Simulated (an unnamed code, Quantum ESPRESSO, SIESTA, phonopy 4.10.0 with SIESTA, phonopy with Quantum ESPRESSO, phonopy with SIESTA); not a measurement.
# Li3SCl (Pm-3m): zone-centre modes from displaced atoms, part 2 of 2

Is this structure of Li3SCl (Pm-3m) stable at the zone centre, and do the programs agree?

Quantum ESPRESSO 7.5; DFT PBE, plane waves, GBRV ultrasoft pseudopotentials (first level; the others are named where they enter).

So far, highest optical zone-centre mode (no LO-TO term) (cm⁻¹): step 5 (from forces to phonons, Quantum ESPRESSO PBE (own cell)) 560; step 8 (from forces to phonons, SIESTA PBE DZP (own cell)) 593.

The structure was built from a prototype and need not be the compound's stable phase.

### Step 10. Displaced cells, SIESTA PBE SZP

Strictly confined atomic orbitals (SZP) keep the basis small; forces then carry an error of the basis and a ripple from the real-space grid.

This step: DFT PBE, numerical atomic orbitals (SZP), PseudoDojo norm-conserving pseudopotentials converted to PSML (SIESTA 5.4.2).

Input file forces.py:

```python
import os
import numpy as np
from ase.io import read, write
from ase.units import Rydberg
from ase.calculators.siesta import Siesta
from ase.calculators.siesta.parameters import Species
from glob import glob

def calculator(label):
    return Siesta(label='siesta', directory=label, command='mpirun -n 4 siesta < PREFIX.fdf > PREFIX.out', xc='PBE', basis_set='SZP',
                  energy_shift=0.01 * Rydberg, mesh_cutoff=800 * Rydberg, spin='non-polarized', pseudo_path=os.path.abspath('pseudo'), symlink_pseudos=True,
                  species=[Species(symbol=e, basis_set='SZP', pseudopotential=e + '.psml') for e in ['Cl', 'S', 'Li']],
                  fdf_arguments={'kgrid.MonkhorstPack': ['4 0 0 0.0', '0 4 0 0.0', '0 0 4 0.0'], 'SCF.DM.Tolerance': 1e-6, 'MaxSCFIterations': 200, 'SCF.MustConverge': True,
                                 'ElectronicTemperature': '0.01 eV', 'SCF.Mixer.Weight': 0.2, 'SCF.Mixer.History': 8, 'Diag.ParallelOverK': True, 'PAO.Polarization.NonPerturbative': True,
                                 'Grid.CellSampling': ['0.5 0.5 0.0', '0.5 0.0 0.5', '0.0 0.5 0.5']})

forces = []
for name in sorted(glob('POSCAR-*')):
    atoms = read(name, format='vasp')
    atoms.calc = calculator(name.replace('POSCAR', 'disp'))
    forces.append(atoms.get_forces())
    print(name, 'energy', round(atoms.get_potential_energy(), 6), 'eV  largest force', round(float(abs(forces[-1]).max()), 5), 'eV/A', flush=True)
np.save('forces.npy', np.array(forces))
```

Input file POSCAR:

```
Cl S  Li
 1.0000000000000000
     4.5916161000000004    0.0000000000000000    0.0000000000000000
     0.0000000000000000    4.5916161000000004    0.0000000000000000
     0.0000000000000000    0.0000000000000000    4.5916161000000004
 Cl  S   Li 
   1   1   3
Direct
  0.0000000000000000  0.0000000000000000  0.0000000000000000
  0.5000000000000000  0.5000000000000000  0.5000000000000000
  0.5000000000000000  0.5000000000000000  0.0000000000000000
  0.5000000000000000  0.0000000000000000  0.5000000000000000
  0.0000000000000000  0.5000000000000000  0.5000000000000000
```

Input file displace.py:

```python
import phonopy
from phonopy.interface.calculator import read_crystal_structure, write_supercells_with_displacements

cell, info = read_crystal_structure('POSCAR', interface_mode='vasp')
ph = phonopy.Phonopy(cell, supercell_matrix=[1, 1, 1], primitive_matrix='P')
ph.generate_displacements(distance=0.03)
write_supercells_with_displacements('vasp', ph.supercell, ph.supercells_with_displacements)
ph.save('phonopy_disp.yaml')
print(len(ph.supercells_with_displacements), 'displaced supercells of', len(ph.supercell), 'atoms')
```

Started as:

```bash
$ python displace.py
$ python forces.py
```

Worked out from the results:

```yaml
net_force_left_over_by_displaced_cell: 1.00e-5, 4.00e-5, 3.00e-5 eV/Å
```

The largest force components lie between 0.038 and 0.24 eV/Å.

### Step 11. Force constants by phonopy, SIESTA PBE SZP

Input file phonons.py:

```python
import numpy as np
import phonopy

ph = phonopy.load('phonopy_disp.yaml', produce_fc=False, is_nac=False)
f = np.load('forces.npy')
ph.forces = f - f.mean(axis=1, keepdims=True)
ph.produce_force_constants()
ph.symmetrize_force_constants()
ph.run_qpoints([[0, 0, 0]])
print('THz', np.round(ph.qpoints.frequencies[0], 3))
ph.set_irreps([0, 0, 0], degeneracy_tolerance=0.05)
ph.show_irreps()
```

Started as:

```bash
$ python phonons.py
```

Worked out from the results:

```
highest optical zone-centre mode (no LO-TO term) : 593 cm⁻¹
lowest optical zone-centre mode                  : -189.8 cm⁻¹
```

No LO-TO term; unit eigenvectors of the mass-weighted matrix. The modes at Γ (shares of kinetic energy by element, %) (negative means imaginary):

| mode | frequency (cm⁻¹) | symmetry | Cl % | S % | Li % |
| --- | --- | --- | --- | --- | --- |
| 1 | -189.8 | T2u | 0 | 0 | 100 |
| 2 | -189.8 | T2u | 0 | 0 | 100 |
| 3 | -189.8 | T2u | 0 | 0 | 100 |
| 4 | -140.3 | T1u | 31 | 0 | 69 |
| 5 | -140.3 | T1u | 31 | 0 | 69 |
| 6 | -140.3 | T1u | 31 | 0 | 69 |
| 7 | 0.0 | T1u | 40 | 36 | 24 |
| 8 | 0.0 | T1u | 40 | 36 | 24 |
| 9 | 0.0 | T1u | 40 | 36 | 24 |
| 10 | 165.5 | T1u | 29 | 48 | 23 |
| 11 | 165.5 | T1u | 29 | 48 | 23 |
| 12 | 165.5 | T1u | 29 | 48 | 23 |
| 13 | 593.0 | T1u | 0 | 15 | 85 |
| 14 | 593.0 | T1u | 0 | 15 | 85 |
| 15 | 593.0 | T1u | 0 | 15 | 85 |

The highest optical mode goes from 560 cm⁻¹ in the first level to 593 cm⁻¹ in the same cell.

### Step 12. The two compared: Quantum ESPRESSO PBE GBRV ultrasoft 45 (own cell) and SIESTA PBE SZP

The SIESTA run has an energy shift of 0.01 Ry.

Numbers from this step:

| Property | Result |
| --- | --- |
| root-mean-square difference | 37.93 cm⁻¹ |
| largest difference | 67.56 cm⁻¹ |

Optical modes, paired by symmetry label. Frequencies side by side, by row:

| q (reciprocal lattice) | mode | Quantum ESPRESSO PBE GBRV ultrasoft 45 (own cell) (cm⁻¹) | SIESTA PBE SZP (cm⁻¹) |
| --- | --- | --- | --- |
| 0 0 0 | 1 | -147.4 | -140.3 |
| 0 0 0 | 2 | -147.4 | -140.3 |
| 0 0 0 | 3 | -147.4 | -140.3 |
| 0 0 0 | 4 | -122.2 | -189.8 |
| 0 0 0 | 5 | -122.2 | -189.8 |
| 0 0 0 | 6 | -122.2 | -189.8 |
| 0 0 0 | 10 | 172.8 | 165.5 |
| 0 0 0 | 11 | 172.8 | 165.5 |
| 0 0 0 | 12 | 172.8 | 165.5 |
| 0 0 0 | 13 | 560 | 593 |
| 0 0 0 | 14 | 560 | 593 |
| 0 0 0 | 15 | 560 | 593 |

The largest difference on the solved modes is 67.6 cm⁻¹, 12 % of the first level's highest frequency, on a mode that goes from 122i to 190i cm⁻¹.

### Step 13. The ladder

Results are set side by side.

Optical modes at the zone centre, no LO-TO term. Levels:

| level | volume (Å³/atom) | highest (cm⁻¹) | median (cm⁻¹) | lowest optical (cm⁻¹) | imaginary modes |
| --- | --- | --- | --- | --- | --- |
| Quantum ESPRESSO PBE GBRV ultrasoft 45 (own cell) | 19.36 | 560 | 25.3 | -147.4 | 6 |
| SIESTA PBE DZP (own cell) | 19.4 | 592.7 | 21.6 | -140.1 | 6 |
| SIESTA PBE SZP | 19.36 | 593 | 12.6 | -189.8 | 6 |

The highest mode spans 560.0 to 593.0 cm⁻¹ over the rows.

### Step 14. What came out

```json
{
  "space group after relaxation": "Pm-3m",
  "highest and lowest optical mode, Quantum ESPRESSO PBE GBRV ultrasoft 45 (own cell)": "560 and -147 cm⁻¹",
  "highest and lowest optical mode, SIESTA PBE DZP (own cell)": "593 and -140 cm⁻¹",
  "highest and lowest optical mode, SIESTA PBE SZP": "593 and -190 cm⁻¹",
  "highest optical zone-centre mode (no LO-TO term) (first level)": "560.0 cm⁻¹"
}
```

What this shows: With Quantum ESPRESSO PBE the optical modes of Li3SCl at the zone centre run from 147i to 560 cm⁻¹, so the structure is a saddle point at this level. Without the LO-TO term the highest polar mode is the transverse one. In the first level's cell, SIESTA PBE SZP misses Quantum ESPRESSO PBE GBRV ultrasoft 45 by 6.8 % of its highest frequency (root mean square). Each in its own relaxed cell, SIESTA PBE DZP misses Quantum ESPRESSO PBE GBRV ultrasoft 45 by 3.0 % of its highest frequency (root mean square). SIESTA PBE DZP (own cell) and SIESTA PBE SZP stand 5.6 % apart by the same measure. Imaginary modes count as negative numbers here; near zero a small change of the force constants moves a frequency far, so these shares overstate differences in soft modes and another measure could rank the levels otherwise. Every level has imaginary modes at the zone centre, so this structure is a saddle point. No LO-TO term was added to the displaced-cell results, so polar modes near Γ lack their splitting. These are harmonic frequencies at zero temperature: anharmonic shifts and linewidths and thermal expansion are left out. The structure is a hypothetical one, built on a prototype.

[Host names and launcher messages were left out of these logs when they were recorded.]

[Logs are printed without paths, hosts, clocks, repeated set-up lines and the standing remarks that a program may print on its own settings, such as how far it seeks lower states.]

[Hosts, paths, dates, database ids (printed as entryN), source tags and the programs' standing remarks are cut or masked in the printed files.]
